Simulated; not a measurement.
# 1T-PbClBr monolayer in a perpendicular field, part 3 of 3

Aim: how the 1T-PbClBr monolayer screens a field along its normal, and what the field does to its bands. A positive field points along +c.

Plane-wave DFT, PBE-D3(BJ), built-in PAW (the session's first sound run).

So far, gap on the k-mesh (eV): step 2 (relaxing the slab) 2.98; step 4 (single point, field 0.1 V/Å) 2.99; step 5 (atoms held, field -0.1 V/Å) 2.98; step 6 (atoms held, field 0.2 V/Å) 2.99; step 7 (single point, field -0.2 V/Å) 2.98.

### 8. Single point, field 0.35 V/Å

Contents of input.yaml:

```yaml
crystal:
  lattice:
    - [4.3606049173, 0.0, 0.0]
    - [-2.1803024587, 3.7763946343, 0.0]
    - [0.0, 0.0, 21.2238066042]
  atoms:
    - { symbol: Br, position: [0.6666666667, 0.3333333333, 0.4240521113] }
    - { symbol: Pb, position: [0.0, 0.0, 0.5056693937] }
    - { symbol: Cl, position: [0.3333333333, 0.6666666667, 0.5759478887] }
kpoints:
  mp_grid: { grid: [18, 18, 1] }
  band_path:
    path: [[0, 0, 0], [0.5, 0, 0], [0.33333333, 0.33333333, 0], [0, 0, 0]]
    npoints: 16
hamiltonian:
  xc: pbe
  dispersion: d3bj
scf:
  occupations: { method: fermi_dirac, width: 0.02585 }
  convergence: { dr2_threshold: 1.0e-10 }
efield:
  axis: 3
  dipole_correction: true
  ramp_position: 0.9121
  ramp_width: 0.1673
  amplitude: 0.35
output:
  dos: { projected: true, e_range: [-6, 5] }
  bader: true
  write_potential: true
  write_density: true
  volumetric_format: npy
  elf: true
```

Run with:

```console
$ dft run input.yaml --threads 2 --pin off --max-ram 3072MiB --backend cpu --events-out ev --progress --plain --runs-dir out
```

Numbers of over 12 decimals in the logs are rounded to 6 here.

What it wrote:

```text
[...]
Crystal: 3 atoms, lattice volume = 349.500 Å³
Basis set: ecut = 420 eV, 6917 PW (Γ)
Bands: 18, of which v1, the nominal top of the filled ones, is band 14 counted from 1 (13 counted from 0)
Symmetry: 6 space group operations
[...]
k-points: 37 of 324 (time reversal used)
[...]
k-point 2: bands = [... 10 lower, -5.3821, -5.3302, -5.1362, -4.5567, -0.9945, 0.1677, 0.4750, 1.4511]
  k-point 36: bands = [... 10 lower, -6.4079, -5.3398, -5.2822, -4.2841, 0.4589, 0.5729, 0.9909, 3.9935]
--- Bader charges: 3 sites ---
  site symbol  charge [e]  shift [e]
     0     Br     -0.5810     0.0000
     1     Pb      1.2053     0.0000
     2     Cl     -0.6243     0.0000
  estimated error of the sums over rays = 1.6e-4 e
[key lines of the parts left out:]
SCF converged after 11 iterations
Free energy (F): -15772.704638 eV
Fermi energy:    -2.755598 eV
Dipole field:    D = 0.068970 V/Å  (p = 0.133214 e·Å, saw-weighted, corrected)
```

Elapsed: 32 s, on 2 threads of Arm Neoverse V1, shared host; peak memory 0.64 GiB.

The dipole is 0.133 e·Å, 0.141 e·Å from its value without field, and the gap 2.988 eV.

### 9. Response, atoms held

This step: plane-wave DFT, PBE-D3(BJ), built-in PAW; response to a field along the normal, atoms held.

The dipoles give the slope, and the difference of two potentials shows where the field is screened.

This step gave:

```
equivalent conductor thickness p/(ε₀AE) : 4.409 Å
distance between the outer atoms        : 3.224 Å
```

Table of dipole of the cell by applied field:

```
applied field (V/Å)  dipole of the cell (e·Å)
             -0.200                   -0.0876
             -0.100                   -0.0475
              0.000                  -0.00735
              0.100                    0.0328
              0.200                    0.0729
              0.350                     0.133
```

Local field over the applied field, running mean. From the potentials at -0.1 and 0.1 V/Å; running mean over 2.5 Å. Local field over applied field against z:

```
z (Å)  local field over applied field
 4.13                           1.000
 4.57                           0.999
 5.01                           0.998
 5.45                           0.994
 5.90                           0.984
 6.34                           0.957
 6.78                           0.900
 7.22                           0.799
 7.66                           0.668
 8.11                           0.524
 8.55                           0.381
 8.99                           0.261
 9.43                           0.182
 9.87                           0.146
10.32                           0.133
10.91                           0.145
11.35                           0.177
11.79                           0.233
12.23                           0.327
12.68                           0.454
13.12                           0.596
13.56                           0.730
14.00                           0.846
14.44                           0.927
14.89                           0.971
15.33                           0.989
15.77                           0.996
16.21                           0.999
16.65                           1.000
17.10                           1.000
```

Electrons, planar mean, per unit field. Induced electron density against z:

```
z (Å)  induced electron density (e/Å³ per V/Å)
 4.13                                   7.5e-7
 4.57                                   2.4e-6
 5.01                                   7.6e-6
 5.45                                   2.3e-5
 5.90                                   6.9e-5
 6.34                                   1.9e-4
 6.78                                   5.1e-4
 7.22                                  0.00122
 7.66                                  0.00247
 8.11                                  0.00328
 8.55                                  0.00199
 8.99                                   9.8e-4
 9.43                                   4.7e-4
 9.87                                  -2.4e-4
10.32                                  -4.1e-4
10.91                                   2.4e-4
11.35                                   1.2e-4
11.79                                  -9.1e-4
12.23                                 -0.00136
12.68                                 -0.00221
13.12                                 -0.00302
13.56                                 -0.00196
14.00                                  -8.9e-4
14.44                                  -3.5e-4
14.89                                  -1.3e-4
15.33                                  -4.2e-5
15.77                                  -1.4e-5
16.21                                  -4.2e-6
16.65                                  -1.3e-6
17.10                                  -3.8e-7
```

The smaller of the gaps on the path and on the k-mesh, counted as 0 under 0.03 eV. The gap by applied field:

```
applied field (V/Å)  gap (eV)
             -0.200      2.98
             -0.100      2.98
              0.000      2.98
              0.100      2.99
              0.200      2.99
              0.350      2.99
```

By hand: between -0.1 and 0.1 V/Å the dipole changes by 0.08025 e·Å, a slope of 0.4013 e·Å²/V. A perfect conductor of thickness t has p = ε₀AEt, so t = 180.95 × 0.4013 / 16.467 = 4.41 Å (e/ε₀ = 180.95 V·Å, A in Å²).

The induced dipole is that of a conductor 4.41 Å thick.

### 10. A changed input

This step: plane-wave DFT, PBE-D3(BJ), built-in PAW.

An input spoilt on purpose, to show how the run answers: it repeats the earlier run at 0.1 V/Å with efield.ramp_position from 0.9397 to 0.48, and scf.max_iter set to 100.

input.yaml: that of step 8 with these lines changed.

```diff
@@ -20,2 +20,3 @@
   convergence: { dr2_threshold: 1.0e-10 }
+  max_iter: 100
 efield:
@@ -23,8 +24,6 @@
   dipole_correction: true
-  ramp_position: 0.9121
-  ramp_width: 0.1673
-  amplitude: 0.35
+  ramp_position: 0.48
+  ramp_width: 0.1121
+  amplitude: 0.1
 output:
-  dos: { projected: true, e_range: [-6, 5] }
-  bader: true
   write_potential: true
@@ -32,2 +31 @@
   volumetric_format: npy
-  elf: true
```

What it wrote:

```text
Engine: dft, aarch64-unknown-linux-gnu
Pseudopotentials: kind: paw
Pseudopotential: Br, paw, valence charge 7, recommended cutoff 420 eV (normal), Br.paw
Pseudopotential: Pb, paw, valence charge 14, recommended cutoff 420 eV (normal), Pb.paw
Pseudopotential: Cl, paw, valence charge 7, recommended cutoff 420 eV (normal), Cl.paw
Functional definition: PBE
  parameter kappa = 0.804
  parameter beta = 0.066725
  exchange = pbe_x(kappa = kappa, mu = beta*pi^2/3)
  correlation = pbe_c(beta = beta)
Crystal: 3 atoms, lattice volume = 349.500 Å³
Basis set: ecut = 420 eV, 6917 PW (Γ)
Bands: 18, of which v1, the nominal top of the filled ones, is band 14 counted from 1 (13 counted from 0)
Symmetry: 6 space group operations
Space group: P3m1 (ITA 156), of the structure as read, at distance tolerance 7.0e-5 Å
k-points: 37 of 324 (time reversal used)
Non-local potential: Br, projectors of the file, l = 0: 2, l = 1: 2, l = 2: 2
Non-local potential: Pb, projectors of the file, l = 0: 2, l = 1: 2, l = 2: 2, l = 3: 2
Non-local potential: Cl, projectors of the file, l = 0: 2, l = 1: 2, l = 2: 2
PAW form: soft (Blöchl's): semilocal exchange-correlation on the pseudo side does not see the compensation charge
PAW one-centre angular grid: Br, 110 points (default); XC on 64 Gauss nodes
PAW one-centre angular grid: Pb, 590 points (default); XC on 64 Gauss nodes
PAW one-centre angular grid: Cl, 110 points (default); XC on 64 Gauss nodes
Initial density: superposition of atomic densities (neutral atoms: chi_scale 0, normalization atom, screened)
Initial wavefunctions: pseudopotential atomic-orbital guess
Functional: x = pbe(κ = 0.804, μ = 0.219515), c = pbe(β = 0.066725)
Error: efield: ion 1 (Pb) at fractional coordinate 0.5057 along the field axis lies inside the sawtooth ramp with 2 of the planes that the density is read on at each end, [0.4661, 0.6060] — the ramp must sit in vacuum (an ion there feels the fictitious reversed slope); set or move the ramp (efield.ramp_position / ramp_width) or move the geometry
```

Wall time 0.42 s (2 threads); peak memory 0.36 GiB.

The input was rejected at the start.

The program's message: “Error: efield: ion 1 (Pb) at fractional coordinate 0.5057 along the field axis lies inside the sawtooth ramp with 2 of the planes that the density is read on at each end, [0.4661, 0.6060] — the ramp m …”

The fault put into the input: the ramp among the atoms.

### 11. A changed input: accuracy = "medium" and hamiltonian.xc = "revpbe"

This step: plane-wave DFT, PBE-D3(BJ), built-in PAW, but for the change named below.

Another changed input: it repeats the earlier run at 0.1 V/Å with accuracy to medium and hamiltonian.xc from pbe to revpbe.

input.yaml: that of step 10 with these lines changed.

```diff
@@ -15,3 +15,3 @@
 hamiltonian:
-  xc: pbe
+  xc: revpbe
   dispersion: d3bj
@@ -20,3 +20,2 @@
   convergence: { dr2_threshold: 1.0e-10 }
-  max_iter: 100
 efield:
@@ -24,3 +23,3 @@
   dipole_correction: true
-  ramp_position: 0.48
+  ramp_position: 0.9397
   ramp_width: 0.1121
@@ -31 +30,2 @@
   volumetric_format: npy
+accuracy: medium
```

What it wrote:

```text
[...]
Crystal: 3 atoms, lattice volume = 349.500 Å³
Basis set: ecut = 420 eV, 6917 PW (Γ)
Bands: 18, of which v1, the nominal top of the filled ones, is band 14 counted from 1 (13 counted from 0)
Symmetry: 6 space group operations
[...]
k-points: 37 of 324 (time reversal used)
[...]
SCF iter   1: F=—  HF=-15791.878311 eV  |F-HF|=—  |Δ(HF+E_count)|=         —  Δρ=1.51e-2  dr2=2.00e0  ethr=3.10e-3  p=0.044 e·Å  D=2.25e-2 V/Å  ΔV_dip=-0.48 eV  dr2_dipole=4.57e-5  V_vac-E_F(+/−)=6.07/4.73 eV  ⟨swp⟩=8.1  Hψ=4291  notcnv=0
[...]
SCF iter  11: F=-15791.315612 eV  HF=-15791.315612 eV  |F-HF|=4.73e-11  |Δ(HF+E_count)|=   1.16e-9  Δρ=1.06e-7  dr2=4.45e-11  ethr=1.00e-12  p=0.034 e·Å  D=1.74e-2 V/Å  ΔV_dip=-0.37 eV  dr2_dipole=1.20e-12  V_vac-E_F(+/−)=6.19/4.74 eV  ⟨swp⟩=3.9  Hψ=2108  notcnv=0
SCF 1 converged in 11 iterations: F = -15791.315612 eV  dr2 = 4.45e-11
[...]
SCF converged after 11 iterations
Free energy (F): -15791.315612 eV
[...]
Internal energy: -15791.315612 eV  (E = F + TS)
E sigma→0 (E₀):  -15791.315612 eV
Fermi energy:    -2.607034 eV
Dipole field:    D = 0.017392 V/Å  (p = 0.033592 e·Å, saw-weighted, corrected)
Work function:   not extracted (applied field tilts the vacuum); planar V_es + V_field profile in the machine report
[...]
--- Band table (eV; the first three rows and the last of 37) ---
  k-point 0: bands = [... 10 lower, -5.3022, -4.9964, -4.9964, -4.6282, -1.0878, 0.5145, 0.5145, 2.0692]
  k-point 1: bands = [... 10 lower, -5.2985, -5.0725, -5.0001, -4.5645, -1.0068, 0.4523, 0.5403, 2.1173]
  k-point 2: bands = [... 10 lower, -5.3155, -5.2107, -5.0110, -4.4493, -0.7973, 0.3287, 0.6118, 2.2373]
  k-point 36: bands = [... 10 lower, -6.3106, -5.2710, -5.1677, -4.1967, 0.6084, 0.7282, 1.1298, 4.3459]
```

It took 23 s on 2 threads; peak memory 0.64 GiB.

Numbers from this step:

- gap on the k-mesh: 3.109 eV
- dipole along the normal: 0.03359 e·Å
- gap along the path: 3.109 eV
- smallest direct gap along the path: 3.540 eV
- gap, the smaller of path and mesh: 3.109 eV

Electronic bands along the path, in eV, zero at the Fermi level of the run, which the smearing sets inside the gap:

```
  point  band 11  band 12  band 13  band 14  band 15  band 16  band 17  band 18
      Γ    -2.70    -2.39    -2.39    -2.02     1.52     3.12     3.12     4.68
halfway    -3.09    -2.61    -2.45    -1.71     2.23     3.13     3.49     5.33
      M    -3.30    -2.55    -2.52    -1.93     2.34     3.72     3.82     5.90
halfway    -3.44    -2.65    -2.54    -1.72     2.75     3.51     3.79     6.30
      K    -3.70    -2.66    -2.56    -1.59     3.22     3.34     3.74     6.95
halfway    -3.05    -2.66    -2.51    -1.66     2.65     2.86     3.60     5.55
      Γ    -2.70    -2.39    -2.39    -2.02     1.52     3.12     3.12     4.68
```

```
                               quantity  this run  earlier run  difference
          dipole along the normal (e·Å)   0.03359      0.03278      8.1e-4
                gap along the path (eV)     3.109        2.986        0.12
smallest direct gap along the path (eV)     3.540        3.428        0.11
                 gap on the k-mesh (eV)     3.109        2.986        0.12
```

What moves beyond 0.01 in its unit (for the dipole 0.5 % and 5e-5 e·Å): gap on the k-mesh (+0.123 eV), gap along the path (+0.123 eV), smallest direct gap along the path (+0.113 eV) and dipole along the normal (+0.000812 e·Å).

### 12. What came out

```yaml
gap_without_field: 2.98 eV
ionisation_energy_upper_face: 7.21 eV
electron_affinity_upper_face: 4.23 eV
step_between_the_vacuum_levels: 0.0808 eV
equivalent_conductor_thickness_atoms_held: 4.41 Å
```

**Reading.** The induced dipole equals that of a perfect conductor 4.41 Å thick, while the outer atoms lie 3.22 Å apart; an out-of-plane ε follows only once a thickness t is chosen, by 1 − 1/ε = 4.41 Å / t. The two faces differ: the vacuum level above lies 0.08 eV higher than the one below. The gap stays within 0.01 eV of 2.98 eV over the fields run, up to 0.35 V/Å in size. Semilocal functionals give gaps that are too small, and excitons are not included. Spin-orbit coupling is left out, which matters for the bands of elements this heavy.

[Logs are printed without paths, hosts, clocks, repeated set-up lines and the standing remarks that a program may print on its own settings, such as how far it seeks lower states.]

[Hosts, paths, dates, database ids (printed as entryN), source tags and the programs' standing remarks are cut or masked in the printed files.]

[Maps of the electrostatic potential energy from the program leave out the sawtooth potential of an applied field or a dipole correction, so their vacuum need not be flat; planar profiles and work functions include it.]
